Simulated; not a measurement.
# Pb on W(110), ontop start, 2x2 cell: work function, bands and core levels, part 3 of 4

What would XPS and UPS show for Pb on W(110), ontop start, 2x2 cell?

DFT, PBE, plane-wave PAW, scalar-relativistic; PAW set soft_1 (the session's first sound run).

So far, work function, upper face (eV): step 2 (the clean face) 4.85; step 3 (relaxing the atoms) 4.30.

## Step 4: Bands by layer (continued)

From the Fermi level. Table of planar mean, electrostatic potential by z:

z (Å), planar mean, electrostatic potential (eV) and a bar from the least value:
```
      0.0        4.6 ##############################
      0.5        4.8 ##############################
      1.0        4.9 ##############################
      1.5        4.9 ##############################
      2.0        4.9 ##############################
      2.5        4.9 ##############################
      3.0        4.9 ##############################
      3.5        4.9 ##############################
      4.0        4.9 ##############################
      4.5        4.9 ##############################
      5.0        4.7 ##############################
      5.5        4.3 #############################
      6.0        2.9 ###########################
      6.5       -1.5 ######################
      7.0      -12.9 #######
      7.5      -18.1 #
      8.0      -13.1 #######
      8.5       -3.2 ####################
      9.0       -7.8 ##############
      9.5      -17.4 #
     10.0      -17.3 ##
     10.5       -7.4 ##############
     11.0       -3.3 ###################
     11.5      -13.3 #######
     12.0      -18.5 
     12.5      -13.3 #######
     13.0       -3.4 ###################
     13.5       -8.4 #############
     14.0      -17.2 ##
     14.5      -16.4 ###
     15.0       -6.0 ################
     15.5        0.8 #########################
     16.0       -0.3 #######################
     16.5       -1.6 ######################
     17.0       -0.9 #######################
     17.5        2.2 ###########################
     18.0        3.8 #############################
     18.5        4.1 #############################
     19.0        4.3 #############################
     19.5        4.3 #############################
     20.0        4.3 #############################
     20.5        4.3 #############################
     21.0        4.3 #############################
     21.5        4.3 #############################
     22.0        4.3 #############################
     22.5        4.3 #############################
     23.0        4.3 #############################
     23.5        4.4 #############################
     24.0        4.5 ##############################
```

Shapes are the site's partial DOS without matrix elements, which overweights lines from ligand s bands. The intensity, W L-beta5 by emission energy less the core level's binding energy, zero at the Fermi level; read off at these points:

```csv
emission energy less the core level's binding energy (eV),"intensity, W L-beta5 (% of the unpolarised maximum)"
-18.0,3.59
-17.0,4.11
-16.0,4.76
-15.0,5.56
-14.0,6.59
-13.0,7.93
-12.0,9.74
-11.0,12.2
-10.0,15.8
-9.0,20.9
-8.0,28.6
-7.0,39.8
-6.0,55.1
-5.0,72.7
-4.0,88.8
-3.0,98.8
-2.5,100.0
-2.0,98.0
-1.0,85.3
0.0,65.8
1.0,46.8
```

Shapes are the site's partial DOS without matrix elements, which overweights lines from ligand s bands. Emission peaks, by row:

```csv
line,energy (eV),height (%)
W L-beta5,-2.55,100
```

Recipe: projected DOS times atomic cross section and asymmetry factor (linear light, 10° from the polarisation), occupied states only, Fermi edge at 300 K, a Lorentzian width of 0.2 eV growing by 0.05 eV per eV of binding energy, and a resolution of 0.45 eV. Each atom is damped by exp[−depth/(λ cos θ)], θ = 30° from the normal, λ from the universal curve. Curves are cut 10 eV under the photon energy, above any shell that the free atom's threshold puts out of reach, or at the lower edge of the window: 11.2 eV at 21.2 eV, 18.4 eV at 60 eV, 18.4 eV at 1486.7 eV and 18.4 eV at 8047.8 eV. A star in tables and legends marks shells that hold the states left over by the projection (2.0 % of the filled ones), a stand-in for orbitals that the files don't project on. Matrix elements of the solid and inelastic losses aren't modelled, nor non-dipole terms, which matter above 3 keV.

Share of each shell in the spectrum's area (%), by photon energy:

```csv
shell,21.2 eV,60 eV,1486.7 eV,8047.8 eV
Pb 6s,0.4,0.1,0.9,2.8
Pb 6p,2.0,0.4,0.6,1.6
Pb 5d,0.0,62.8,28.6,28.9
W 6s,0.1,0.2,2.6,9.2
W 5d,97.2,36.6,67.2,56.9
```

Cross sections used, in Mb an electron:

```csv
shell,21.2 eV,60 eV,1486.7 eV,8047.8 eV
Pb 6s,0.31,0.020,4.9e-4,2.6e-5
Pb 6p,0.99,0.053,2.8e-4,1.3e-5
Pb 5d,-,2.6,0.0037,6.5e-5
W 6s,0.033,0.014,2.4e-4,1.2e-5
W 5d,5.5,0.55,0.0015,1.9e-5
```

Regions along c: top from 15.4 to 20.6 Å, middle from 10.9 to 13.2 Å, bottom from 3.5 to 8.8 Å. The top region begins above the slab's first layer, so it holds the added atoms alone, and the space between regions isn't listed.

States with weight above 0.08 nearest the zero at Γ of the zone, within the window kept, -7.8 to 1.4 eV (levels that the program groups as degenerate share a row):

```csv
E (eV),"weight, total","weight, top","weight, middle","weight, bottom"
-1.37,0.72,0.03,0.07,0.32
-1.36,0.77,0.00,0.23,0.16
-1.33,0.20,0.00,0.06,0.03
-1.11,0.96,0.05,0.35,0.11
-0.66,0.98,0.00,0.39,0.13
-0.32,0.82,0.18,0.08,0.35
0.10,0.32,0.08,0.03,0.16
0.69,0.77,0.12,0.17,0.22
0.84,0.70,0.01,0.12,0.24
0.95,0.24,0.00,0.05,0.09
```

States with weight above 0.08 nearest the zero at (0,½) of the zone, within the window kept, -7.8 to 1.4 eV (levels that the program groups as degenerate share a row):

```csv
E (eV),"weight, total","weight, top","weight, middle","weight, bottom"
-1.54,0.24,0.01,0.03,0.08
-1.33,0.74,0.01,0.14,0.26
0.05,0.70,0.17,0.12,0.12
0.19,0.12,0.03,0.03,0.04
0.48,0.94,0.04,0.19,0.30
0.71,0.18,0.01,0.03,0.07
0.95,0.32,0.01,0.06,0.11
1.07,0.96,0.03,0.34,0.20
1.31,0.54,0.05,0.07,0.27
1.32,0.60,0.01,0.08,0.23
```

The largest force component on a free atom is 0.026 eV/Å, so the atoms are at rest for these settings too. At the Fermi level the DOS is 11.70 states/eV a cell, and on the broadened curves W 5d holds 77 % of the total there.

## Step 5: With spin–orbit coupling

This step: DFT, PBE, plane-wave PAW, with spin-orbit coupling; PAW set soft_1.

Spin–orbit coupling splits and shifts levels of heavy atoms, so the bands are solved again with spinors.

input.yaml reads:

```yaml
crystal:
  lattice:
    - [6.34, 0.0, 0.0]
    - [3.17, 4.4830569927, 0.0]
    - [0.0, 0.0, 24.3745854891]
  atoms:
    - { symbol: Pb, position: [0.2461673329, 0.0, 0.6807370307] }
    - { symbol: W, position: [-0.0102299751, 0.0, 0.5819188264] }
    - { symbol: W, position: [0.5076082703, 0.0, 0.5820993101] }
    - { symbol: W, position: [0.000385329, 0.4969410761, 0.5836892091] }
    - { symbol: W, position: [0.4973264051, 0.5030589239, 0.5836892091] }
    - { symbol: W, position: [0.7494548335, 0.49992669, 0.4925652448] }
    - { symbol: W, position: [0.2493815236, 0.50007331, 0.4925652448] }
    - { symbol: W, position: [0.7492661427, 0.0, 0.4919452471] }
    - { symbol: W, position: [0.2495765591, 0.0, 0.4925129201] }
    - { symbol: W, position: [0.0, 0.0, 0.399659248] }
    - { symbol: W, position: [0.5, 0.0, 0.399659248] }
    - { symbol: W, position: [0.0, 0.5, 0.399659248] }
    - { symbol: W, position: [0.5, 0.5, 0.399659248] }
    - { symbol: W, position: [0.75, 0.5, 0.30769754] }
    - { symbol: W, position: [0.25, 0.5, 0.30769754] }
    - { symbol: W, position: [0.75, 0.0, 0.30769754] }
    - { symbol: W, position: [0.25, 0.0, 0.30769754] }
kpoints:
  mp_grid: { grid: [8, 8, 1] }
  band_path:
    path:
      - [[0.5, 0.0, 0.0], [0.0, 0.0, 0.0], [0.0, 0.5, 0.0]]
      - [[0.5, 0.5, 0.0], [0.0, 0.0, 0.0], [0.5, -0.5, 0.0]]
    npoints: 15
scf:
  occupations: { method: fermi_dirac, width: 0.05 }
  n_extra_bands: 38
hamiltonian:
  xc: pbe
  pseudopotentials: { kind: paw_fr, paw: { folder: soft_1 } }
output:
  forces: true
  write_potential: true
  volumetric_format: []
  fatbands: true
efield:
  axis: 3
  dipole_correction: true
magnetization:
  noncollinear: true
  spin_orbit: true
```

On the command line:

```console
dft run input.yaml --threads 8 --pin off --max-ram 40960MiB --backend cuda --events-out ev --progress --plain --runs-dir out
```

Numbers of over 12 decimals in the logs are rounded to 6 here.

Log:

```text
[...]
non-collinear run that drives no moment, with spin-orbit: no starting moment large enough to seed its density (crystal.atoms[].spin), no starting occupations that ask for one, no magnetisation constraint and no magnetic field, so the semilocal B_xc is pinned to zero
[...]
Crystal: 17 atoms, lattice volume = 692.789 Å³
Basis set: ecut = 420 eV, 13537 PW (Γ), exchange–correlation on 90×80×360 points (8 copies of the dense FFT grid, shifted against one another)
Bands: 276, of which v1, the nominal top of the filled ones, is band 238 counted from 1 (237 counted from 0)
Symmetry: 2 space group operations + 2 with time reversal
[...]
k-points: 21 of 64 (time reversal used)
Projection manifold: j_resolved (fully-relativistic pseudo-atomic orbitals)
[...]
SCF iter   1: F=—  HF=-178513.998676 eV  |F-HF|=—  |Δ(HF+E_count)|=         —  Δρ=4.15e-2  dr2=5.72e1  dr2_m=0.00e0 (ungated)  ethr=3.10e-3  |M|=0.00e0 ∫|m|=0.00e0 μB  |m|>n=0.0e0 m-floor=0.0e0 τ_xc=0.0e0  β_m=1.00  p=0.000 e·Å  D=6.94e-8 V/Å  ΔV_dip=-0.00 eV  dr2_dipole=6.72e-2  V_vac-E_F(+/−)=6.94/6.94 eV  ⟨swp⟩=9.5  Hψ=32513  notcnv=0  defer=24
[...]
spin=Noncollinear: LDOS preconditioning applied to the charge; magnetization (m_x, m_y, m_z) channels mix plain (no charge-response kernel on spin).
SCF iter   2: F=—  HF=-178508.375268 eV  |F-HF|=—  |Δ(HF+E_count)|=    5.62e0  Δρ=2.24e-2  dr2=6.95e0  dr2_m=0.00e0 (ungated)  ethr=3.10e-3  |M|=0.00e0 ∫|m|=0.00e0 μB  |m|>n=0.0e0 m-floor=0.0e0 τ_xc=0.0e0  β_m=0.86  p=0.077 e·Å  D=2.02e-2 V/Å  ΔV_dip=-0.49 eV  dr2_dipole=2.70e-1  V_vac-E_F(+/−)=4.45/4.94 eV  ⟨swp⟩=4.5  Hψ=14384  notcnv=0  defer=160
SCF iter   3: F=—  HF=-178507.058589 eV  |F-HF|=—  |Δ(HF+E_count)|=    1.32e0  Δρ=7.43e-3  dr2=1.25e0  dr2_m=0.00e0 (ungated)  ethr=2.92e-3  |M|=0.00e0 ∫|m|=0.00e0 μB  |m|>n=0.0e0 m-floor=0.0e0 τ_xc=0.0e0  β_m=0.71  p=0.130 e·Å  D=3.40e-2 V/Å  ΔV_dip=-0.83 eV  dr2_dipole=8.52e-3  V_vac-E_F(+/−)=4.51/5.34 eV  ⟨swp⟩=3.1  Hψ=12032  notcnv=0  defer=198
[...]
SCF 1 converged in 12 iterations: F = -178506.784892 eV  dr2 = 7.39e-9
[...]
SCF converged after 12 iterations
[...]
```

Wall time 26 s (1 × NVIDIA GB200 with 8 threads of Arm Neoverse V2, shared host); peak memory 14 GiB.

Numbers from this step:

```yaml
free_energy: -178506.7849 eV
energy_at_zero_smearing: -178506.7346 eV
smearing_term_ts: 0.1006 eV
fermi_energy: 5.949 eV
work_function_upper_face: 4.393 eV
work_function_lower_face: 4.958 eV
```

The electronic bands at the labelled points (eV, zero at the Fermi level; # counts the bands kept):

```csv
point,#72,#73,#74,#75,#76,#77,#78,#79
"(½,0)",-0.81,-0.81,-0.49,-0.49,-0.08,-0.08,0.12,0.12
0.47 of the way,-0.19,-0.16,-0.09,-0.06,0.26,0.39,0.56,0.66
Γ,0.64,0.64,0.66,0.66,0.79,0.79,0.90,0.90
0.53 of the way,-0.20,-0.20,-0.17,-0.06,-0.02,0.22,0.34,0.36
"(0,½)",-0.67,-0.67,-0.64,-0.64,-0.64,-0.64,-0.35,-0.35
"jump to (½,½)",-0.81,-0.81,-0.49,-0.49,-0.08,-0.08,0.12,0.12
0.47 of the way,-0.19,-0.16,-0.09,-0.06,0.26,0.39,0.56,0.66
Γ,0.64,0.64,0.66,0.66,0.79,0.79,0.90,0.90
0.47 of the way,-0.54,-0.42,-0.30,-0.24,-0.20,-0.13,-0.05,0.07
"(½,−½)",-0.81,-0.81,-0.49,-0.49,-0.08,-0.08,0.12,0.12
```

Of the projections kept (adsorbate, layer 1, layer 2, layer 3, remaining atoms, not projected), the largest for each band there; the rest of the weight can lie on other orbitals:

```csv
point,#72,#73,#74,#75,#76,#77,#78,#79
"(½,0)",remaining atoms 0.35,remaining atoms 0.35,layer 1 0.40,layer 1 0.40,layer 1 0.46,layer 1 0.46,remaining atoms 0.45,remaining atoms 0.45
Γ,not projected 0.45,not projected 0.45,not projected 0.59,not projected 0.59,not projected 0.40,not projected 0.40,remaining atoms 0.32,remaining atoms 0.32
"(0,½)",layer 3 0.38,layer 3 0.38,remaining atoms 0.35,remaining atoms 0.35,remaining atoms 0.44,remaining atoms 0.44,layer 1 0.55,layer 1 0.55
"(½,½)",remaining atoms 0.35,remaining atoms 0.35,layer 1 0.40,layer 1 0.40,layer 1 0.46,layer 1 0.46,remaining atoms 0.45,remaining atoms 0.45
Γ,not projected 0.45,not projected 0.45,not projected 0.59,not projected 0.59,not projected 0.40,not projected 0.40,remaining atoms 0.32,remaining atoms 0.32
"(½,−½)",remaining atoms 0.35,remaining atoms 0.35,layer 1 0.40,layer 1 0.40,layer 1 0.46,layer 1 0.46,remaining atoms 0.45,remaining atoms 0.45
```

Side by side:

```csv
quantity,this run,base run,difference
"work function, upper face (eV)",4.3926,4.3045,0.0881
"work function, lower face (eV)",4.9584,4.9062,0.0522
```

One result that differs is the work function, upper face, 4.39 eV against 4.30 eV.

## Step 6: Z+1 stand-in on atom 2

This step: DFT, PBE, plane-wave PAW, scalar-relativistic; PAW set soft_1.

System of this step: RePbW15. The cell holds 17 atoms: 1 Pb, 1 Re and 15 W. Its edges and angles: a = 6.340 Å, b = 5.491 Å, c = 24.375 Å, α = 90.0°, β = 90.0°, γ = 54.7°. It derives from W. Regions: ad, 1 atom (1 Pb); L1, 4 atoms (1 Re and 3 W); L2, 4 atoms (4 W); L3, 4 atoms (4 W); rest, 4 atoms (4 W). Vacuum lies along c.

An atom with a screened core hole acts much like the next element, so total energies with that element on different sites give core-level shifts.

Changes to input.yaml since step 5:

```diff
@@ -7,3 +7,3 @@
     - { symbol: Pb, position: [0.2461673329, 0.0, 0.6807370307] }
-    - { symbol: W, position: [-0.0102299751, 0.0, 0.5819188264] }
+    - { symbol: Re, position: [-0.0102299751, 0.0, 0.5819188264] }
     - { symbol: W, position: [0.5076082703, 0.0, 0.5820993101] }
@@ -25,13 +25,8 @@
   mp_grid: { grid: [8, 8, 1] }
-  band_path:
-    path:
-      - [[0.5, 0.0, 0.0], [0.0, 0.0, 0.0], [0.0, 0.5, 0.0]]
-      - [[0.5, 0.5, 0.0], [0.0, 0.0, 0.0], [0.5, -0.5, 0.0]]
-    npoints: 15
 scf:
   occupations: { method: fermi_dirac, width: 0.05 }
-  n_extra_bands: 38
+  n_extra_bands: 16
 hamiltonian:
   xc: pbe
-  pseudopotentials: { kind: paw_fr, paw: { folder: soft_1 } }
+  pseudopotentials: { kind: paw, paw: { folder: soft_1 } }
 output:
@@ -40,3 +35,2 @@
   volumetric_format: []
-  fatbands: true
 efield:
@@ -44,4 +38 @@
   dipole_correction: true
-magnetization:
-  noncollinear: true
-  spin_orbit: true
```

Log:

```text
[...]
Crystal: 17 atoms, lattice volume = 692.789 Å³
Basis set: ecut = 420 eV, 13537 PW (Γ), exchange–correlation on 90×80×360 points (8 copies of the dense FFT grid, shifted against one another)
Bands: 136, of which v1, the nominal top of the filled ones, is band 120 counted from 1 (119 counted from 0)
Symmetry: 2 space group operations
[...]
k-points: 21 of 64 (time reversal used)
[...]
SCF iter   1: F=—  HF=-178563.707313 eV  |F-HF|=—  |Δ(HF+E_count)|=         —  Δρ=4.10e-2  dr2=6.07e1  ethr=3.10e-3  p=0.000 e·Å  D=1.89e-7 V/Å  ΔV_dip=-0.00 eV  dr2_dipole=1.42e0  V_vac-E_F(+/−)=6.90/6.90 eV  ⟨swp⟩=9.3  Hψ=14389  notcnv=0
[...]
SCF iter   5: F=—  HF=-178556.554897 eV  |F-HF|=—  |Δ(HF+E_count)|=   3.02e-4  Δρ=6.38e-4  dr2=6.50e-3  ethr=1.44e-5  p=0.133 e·Å  D=3.46e-2 V/Å  ΔV_dip=-0.84 eV  dr2_dipole=2.60e-4  V_vac-E_F(+/−)=4.21/5.05 eV  ⟨swp⟩=2.8  Hψ=5362  notcnv=0  defer=25
[...]
SCF 1 converged in 12 iterations: F = -178556.553594 eV  dr2 = 1.09e-8
[...]
SCF converged after 12 iterations
[...]
```

Run time: 3 s. Hardware: 1 × NVIDIA GB200 with 8 threads; peak memory 1.5 GiB; 10 s of CPU time.

This step gave:

```yaml
free_energy: -178556.5536 eV
energy_at_zero_smearing: -178556.5001 eV
smearing_term_ts: 0.1070 eV
fermi_energy: 6.040 eV
```

## Step 7: Z+1 stand-in on atom 3

System of this step: RePbW15. The cell holds 17 atoms: 1 Pb, 15 W and 1 Re. Its edges and angles: a = 6.340 Å, b = 5.491 Å, c = 24.375 Å, α = 90.0°, β = 90.0°, γ = 54.7°. It derives from W. Regions: ad, 1 atom (1 Pb); L1, 4 atoms (3 W and 1 Re); L2, 4 atoms (4 W); L3, 4 atoms (4 W); rest, 4 atoms (4 W). Vacuum lies along c.

The same swap on atom 3.

Changes to input.yaml since step 6:

```diff
@@ -7,4 +7,4 @@
     - { symbol: Pb, position: [0.2461673329, 0.0, 0.6807370307] }
-    - { symbol: Re, position: [-0.0102299751, 0.0, 0.5819188264] }
-    - { symbol: W, position: [0.5076082703, 0.0, 0.5820993101] }
+    - { symbol: W, position: [-0.0102299751, 0.0, 0.5819188264] }
+    - { symbol: Re, position: [0.5076082703, 0.0, 0.5820993101] }
     - { symbol: W, position: [0.000385329, 0.4969410761, 0.5836892091] }
```

Log:

```text
[...]
Crystal: 17 atoms, lattice volume = 692.789 Å³
Basis set: ecut = 420 eV, 13537 PW (Γ), exchange–correlation on 90×80×360 points (8 copies of the dense FFT grid, shifted against one another)
Bands: 136, of which v1, the nominal top of the filled ones, is band 120 counted from 1 (119 counted from 0)
Symmetry: 2 space group operations
[...]
k-points: 21 of 64 (time reversal used)
[...]
SCF iter   1: F=—  HF=-178563.699028 eV  |F-HF|=—  |Δ(HF+E_count)|=         —  Δρ=4.10e-2  dr2=6.07e1  ethr=3.10e-3  p=0.000 e·Å  D=1.99e-7 V/Å  ΔV_dip=-0.00 eV  dr2_dipole=1.41e0  V_vac-E_F(+/−)=6.90/6.90 eV  ⟨swp⟩=9.3  Hψ=14487  notcnv=0
[...]
SCF iter   5: F=—  HF=-178556.547855 eV  |F-HF|=—  |Δ(HF+E_count)|=   1.48e-4  Δρ=6.26e-4  dr2=6.21e-3  ethr=1.42e-5  p=0.132 e·Å  D=3.46e-2 V/Å  ΔV_dip=-0.84 eV  dr2_dipole=2.23e-4  V_vac-E_F(+/−)=4.21/5.05 eV  ⟨swp⟩=2.8  Hψ=5621  notcnv=0  defer=25
[...]
SCF 1 converged in 12 iterations: F = -178556.546629 eV  dr2 = 1.10e-8
[...]
SCF converged after 12 iterations
[...]
```

Wall time 3.1 s (1 × NVIDIA GB200 with 8 threads); peak memory 1.6 GiB; 10 s of CPU time.

This step gave:

| Quantity | Value |
| --- | --- |
| free energy | -178556.5466 eV |
| energy at zero smearing | -178556.4931 eV |

## Step 8: Z+1 stand-in on atom 10

System of this step: RePbW15. The cell holds 17 atoms: 1 Pb, 15 W and 1 Re. Its edges and angles: a = 6.340 Å, b = 5.491 Å, c = 24.375 Å, α = 90.0°, β = 90.0°, γ = 54.7°. It derives from W. Regions: ad, 1 atom (1 Pb); L1, 4 atoms (4 W); L2, 4 atoms (4 W); L3, 4 atoms (1 Re and 3 W); rest, 4 atoms (4 W). Vacuum lies along c.

The same swap on atom 10.

Changes to input.yaml since step 7:

```diff
@@ -8,3 +8,3 @@
     - { symbol: W, position: [-0.0102299751, 0.0, 0.5819188264] }
-    - { symbol: Re, position: [0.5076082703, 0.0, 0.5820993101] }
+    - { symbol: W, position: [0.5076082703, 0.0, 0.5820993101] }
     - { symbol: W, position: [0.000385329, 0.4969410761, 0.5836892091] }
@@ -15,3 +15,3 @@
     - { symbol: W, position: [0.2495765591, 0.0, 0.4925129201] }
-    - { symbol: W, position: [0.0, 0.0, 0.399659248] }
+    - { symbol: Re, position: [0.0, 0.0, 0.399659248] }
     - { symbol: W, position: [0.5, 0.0, 0.399659248] }
```

Log:

```text
[...]
Crystal: 17 atoms, lattice volume = 692.789 Å³
Basis set: ecut = 420 eV, 13537 PW (Γ), exchange–correlation on 90×80×360 points (8 copies of the dense FFT grid, shifted against one another)
Bands: 136, of which v1, the nominal top of the filled ones, is band 120 counted from 1 (119 counted from 0)
Symmetry: 2 space group operations
[...]
k-points: 21 of 64 (time reversal used)
[...]
SCF iter   1: F=—  HF=-178563.203782 eV  |F-HF|=—  |Δ(HF+E_count)|=         —  Δρ=4.11e-2  dr2=5.68e1  ethr=3.10e-3  p=0.000 e·Å  D=2.37e-7 V/Å  ΔV_dip=-0.00 eV  dr2_dipole=3.87e-2  V_vac-E_F(+/−)=6.89/6.89 eV  ⟨swp⟩=9.2  Hψ=14288  notcnv=0
[...]
SCF iter   5: F=—  HF=-178556.210645 eV  |F-HF|=—  |Δ(HF+E_count)|=   4.00e-3  Δρ=6.25e-4  dr2=4.14e-3  ethr=1.44e-5  p=0.122 e·Å  D=3.18e-2 V/Å  ΔV_dip=-0.78 eV  dr2_dipole=2.24e-4  V_vac-E_F(+/−)=4.31/5.09 eV  ⟨swp⟩=2.6  Hψ=5329  notcnv=0  defer=28
[...]
SCF 1 converged in 11 iterations: F = -178556.210156 eV  dr2 = 5.16e-8
[...]
SCF converged after 11 iterations
[...]
```

Run time: 3.3 s. Hardware: 1 × NVIDIA GB200 with 8 threads; peak memory 1.5 GiB; 10 s of CPU time.

Numbers from this step:

```
free energy             : -178556.2102 eV
energy at zero smearing : -178556.1615 eV
smearing term TS        : 0.09724 eV
Fermi energy            : 6.008 eV
```

[end of part 3 of 4]

[Logs are printed without paths, hosts, clocks, repeated set-up lines and the standing remarks that a program may print on its own settings, such as how far it seeks lower states.]

[Hosts, paths, dates, database ids (printed as entryN), source tags and the programs' standing remarks are cut or masked in the printed files.]

[Maps of the electrostatic potential energy from the program leave out the sawtooth potential of an applied field or a dipole correction, so their vacuum need not be flat; work functions include it.]
